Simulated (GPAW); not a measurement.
Computed results, one entry a study.

### TlCl (honeycomb monolayer): G0W0 with GPAW, start to end

The cell holds 2 atoms: 1 Tl and 1 Cl. Its edges and angles: a = 3.901 Å, b = 3.901 Å, c = 11.400 Å, α = 90.0°, β = 90.0°, γ = 120.0°. Vacuum lies along c.

- method: DFT, LDA, plane waves, PAW (and 1 further level or step)
- program: GPAW 26.7.0
- settings of one run: cutoff 550 eV, GPAW PAW setups 1.2.1 data release, 9×9×1 k-mesh
- cost: 5 runs, 2.6 min in all on 4 MPI ranks of Intel Xeon Platinum 8488C (Sapphire Rapids), shared host (the runs of this entry)
- notes: Values taken over the cell’s volume include its vacuum. The start is a generated structure, not a measured one. Limits: no spin-orbit coupling. Bands and cutoff are finite, so the gap is not at the basis limit. The miss can reach some tenths of an eV and take either sign; the mesh is an error of its own.
- LDA gap: 3.22 eV, indirect
- G0W0 gap on the mesh: 5.41 eV
- GW settings: 6×6×1 mesh, 113 bands, screening to 48 eV, full frequency, Hilbert transform
- known limits: not at the basis limit; no spin-orbit coupling

G0W0 moves the gap on the mesh from 3.22 eV to 5.41 eV (+2.19 eV), with Z of 0.78 and 0.81 at the edges. Only 3 of the mesh's irreducible points were corrected, so a valley elsewhere could overtake.

[Runs of the session that timed out or met a known fault of the program may be left out.]

[Hosts, paths, dates, database ids (printed as entryN), source tags and the programs' standing remarks are cut or masked in the printed files.]
